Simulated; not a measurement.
# The stack of 1T-SnS2 under 1T-PtSe2, shifted by a third of the diagonal under a gate, part 2 of 2

Wanted: Fermi level and gate voltage of the stack of 1T-SnS2 under 1T-PtSe2, shifted by a third of the diagonal as it is charged.

Plane-wave DFT, PBE-D3(BJ), built-in PAW.

So far. Step 9 (Gated layer, added electrons -10×10¹³ per cm²): Against the uncharged case this takes -9.24 V.

## 11. Relaxing the charged layer, added electrons -10×10¹³ per cm² (continued)

The steps of the relaxation:

```csv
step,energy less that of the first step (eV),largest force component (eV/Å)
1,0.0000,0.1426
2,-0.0008,0.0854
3,-0.0018,0.0162
4,-0.0018,0.0088
5,-0.0018,0.0014
```

The run keeps the 6 symmetry operations that it works with, so distortions that break them were not tested.

The atoms that moved most (Å):

```csv
atom,dx,dy,dz,length
S3,0.000,0.000,0.051,0.051
Sn2,0.000,0.000,0.049,0.049
S1,0.000,0.000,0.049,0.049
Se6,0.000,0.000,0.017,0.017
```

Final coordinates:

```xyz
6
Lattice="3.6928 0.0000 0.0000 -1.8464 3.1981 0.0000 0.0000 0.0000 45.5284" Properties=species:S:1:pos:R:3
S     1.8464    1.0660   18.5992
Sn    0.0000    0.0000   20.0708
S     0.0000    2.1320   21.5527
Se    0.0000    0.0000   24.3203
Pt    0.0000    2.1320   25.6456
Se    1.8464    1.0660   26.9953
```

This step gave:

```yaml
energy_at_zero_smearing: -31292.5445 eV
potential_beyond_the_upper_barrier_and_gate_less_the_barrier_from_the_fermi_level: 14.47 eV
```

The relaxation took 5 steps and lowered the energy by 0.0018 eV; the largest force on the free atoms ends at 0.0014 eV/Å.

## 12. Relaxing the charged layer, added electrons 10×10¹³ per cm²

Contents of input.yaml:

```yaml
crystal:
  lattice:
    - [3.6927909325, 0.0, 0.0]
    - [-1.8463954663, 3.1980507584, 0.0]
    - [0.0, 0.0, 45.5283967191]
  atoms:
    - { symbol: S, position: [0.6666666667, 0.3333333333, 0.4074380241] }
    - { symbol: Sn, position: [0.0, 0.0, 0.4397567854] }
    - { symbol: S, position: [0.3333333333, 0.6666666667, 0.4722626076] }
    - { symbol: Se, position: [0.0, 0.0, 0.5341790822] }
    - { symbol: Pt, position: [0.3333333333, 0.6666666667, 0.5632630351] }
    - { symbol: Se, position: [0.6666666667, 0.3333333333, 0.5925619759] }
  periodic: [true, true, false]
  symmetry: { detect: true }
total_charge: -0.118097
kpoints:
  mp_grid: { grid: [18, 18, 1] }
hamiltonian:
  xc: pbe
  dispersion: d3bj
scf:
  occupations: { method: fermi_dirac, width: 0.05 }
  convergence: { dr2_threshold: 1.0e-09 }
relax:
  f_tol: 0.003
  max_steps: 50
  constraints: [{ site: 3, fix: z }]
external_charges:
  - { charge: 0, barrier: 10, axis: 3, height: 31.478, sigma: 0.25 }
  - { charge: 0.118097, axis: 3, height: 32.978, sigma: 0.5 }
output:
  write_potential: true
  write_density: true
  volumetric_format: npy
```

On the command line:

```sh
$ dft run input.yaml --threads 4 --pin off --max-ram 12288MiB --backend cpu --events-out ev --progress --plain --runs-dir out
```

Elapsed: 96 s, on 4 threads of Arm Neoverse V2, shared host; peak memory 1.3 GiB; 6.3 min of CPU time.

The steps of the relaxation:

```csv
step,energy less that of the first step (eV),largest force component (eV/Å)
1,0.0000,0.1404
2,-0.0009,0.1227
3,-0.0033,0.0033
4,-0.0033,0.0008
```

Forces are held to the 6 operations that the run works with; a distortion that breaks them can't arise in this run.

The atoms that moved most (Å):

```csv
atom,dx,dy,dz,length
S3,0.000,0.000,0.054,0.054
S1,0.000,0.000,0.045,0.045
Sn2,0.000,0.000,0.040,0.040
Se6,0.000,0.000,0.025,0.025
Pt5,0.000,0.000,0.014,0.014
```

The relaxed structure:

```xyz
6
Lattice="3.6928 0.0000 0.0000 -1.8464 3.1981 0.0000 0.0000 0.0000 45.5284" Properties=species:S:1:pos:R:3
S     1.8464    1.0660   18.5950
Sn    0.0000    0.0000   20.0618
S     0.0000    2.1320   21.5558
Se    0.0000    0.0000   24.3203
Pt    0.0000    2.1320   25.6588
Se    1.8464    1.0660   27.0034
```

Numbers from this step:

| Item | Value |
| --- | --- |
| energy at zero smearing | -31293.7614 eV |
| potential beyond the upper barrier and gate, less the barrier, from the Fermi level | -4.023 eV |

The relaxation took 4 steps and lowered the energy by 0.0033 eV; the largest force on the free atoms ends at 7.8e-4 eV/Å.

## 13. A changed input

An input spoilt on purpose, to show how the run answers: it repeats the earlier run at 1 × 10¹³ added electrons per cm² with scf.mixing to algorithm: anderson, beta: 0.005, ndim: 1, and scf.max_iter set to 50.

input.yaml, the sections that differ from step 12:

```yaml
total_charge: -0.01181
kpoints:
  mp_grid: { grid: [48, 48, 1] }
scf:
  occupations: { method: fermi_dirac, width: 0.02585 }
  convergence: { dr2_threshold: 1.0e-10 }
  mixing: { algorithm: anderson, beta: 0.005, ndim: 1 }
  max_iter: 50
output:
  forces: true
  eigenvalues: true
  write_potential: true
  write_density: true
  volumetric_format: npy
external_charges:
  - { charge: 0, barrier: 10, axis: 3, height: 31.478, sigma: 0.25 }
  - { charge: 0.01181, axis: 3, height: 32.978, sigma: 0.5 }
# crystal, hamiltonian: as in step 12
# relax: removed
```

Run time: 10 min. Hardware: 4 threads; peak memory 8.7 GiB.

Residual by cycle:

cycle, log10 residual and a bar from the least value:
```
        1        0.8 ##############################
        4        0.8 ##############################
        7        0.7 #############################
       10        0.7 #############################
       13        0.6 #############################
       16        0.6 #############################
       20        0.5 ############################
       23        0.5 ############################
       26        0.4 ############################
       29        0.4 ###########################
       32        0.1 #########################
       35       -3.7
```

The run was cut off at its time limit.

After 35 cycles the residual stands at 1.8e-4.

The fault put into the input: mixing far too weak.

## 14. A changed input

Another changed input: it repeats the earlier run at 1 × 10¹³ added electrons per cm² with accuracy to low.

Edit input.yaml of step 13 so:

```diff
@@ -23,4 +23,2 @@
   convergence: { dr2_threshold: 1.0e-10 }
-  mixing: { algorithm: anderson, beta: 0.005, ndim: 1 }
-  max_iter: 50
 output:
@@ -34 +32,2 @@
   - { charge: 0.01181, axis: 3, height: 32.978, sigma: 0.5 }
+accuracy: low
```

Run time: 4.1 min. Hardware: 4 threads; peak memory 3.4 GiB; 16 min of CPU time.

```csv
quantity,this run,earlier run,difference
"potential beyond the upper barrier and gate, less the barrier, from the Fermi level (eV)",4.136,4.136,0
```

Nothing in the table moves by 0.01 in its unit.

The change did no harm here.

## 15. Results

```
gap with uncharged gates                      : 0.445 eV
gate voltage at 10×10¹³ holes per cm²         : -9.24 V
gate voltage at 10×10¹³ electrons per cm²     : +9.45 V
total capacitance near 6.5×10¹³ holes per cm² : 1.77 µF/cm²
```

In words: Putting 10×10¹³ holes per cm² on the layer takes -9.24 V on the gate; how far the Fermi level moves against the bands is taken for single layers without spin and with an even electron count alone. Between the first holes and the first electrons the voltage runs over 2.25 V: the drop across the plates for that charge, plus the way of the Fermi level through the region of the 0.44 eV gap. The zero of the voltage lies where the smearing puts the uncharged Fermi level. Plates 6 Å apart would give 1.48 µF/cm² in vacuum; the computed total runs from 1.4 to 1.79 µF/cm². A value over that of the plates means that the screening charge has its centre outside the outer atoms; a low density of states works the other way. Few carriers sample few k-points, so the slopes at the lowest densities depend on the mesh and on the temperature. The gates are charged sheets behind model barriers, not atoms. Spin-orbit coupling is left out, which matters for the bands of elements this heavy.

[Logs are printed without paths, hosts, clocks, repeated set-up lines and the standing remarks that a program may print on its own settings, such as how far it seeks lower states.]

[Hosts, paths, dates, database ids (printed as entryN), source tags and the programs' standing remarks are cut or masked in the printed files.]

[Maps of the electrostatic potential energy from the program leave out the sawtooth potential of an applied field or a dipole correction, so their vacuum need not be flat; planar profiles and work functions include it.]
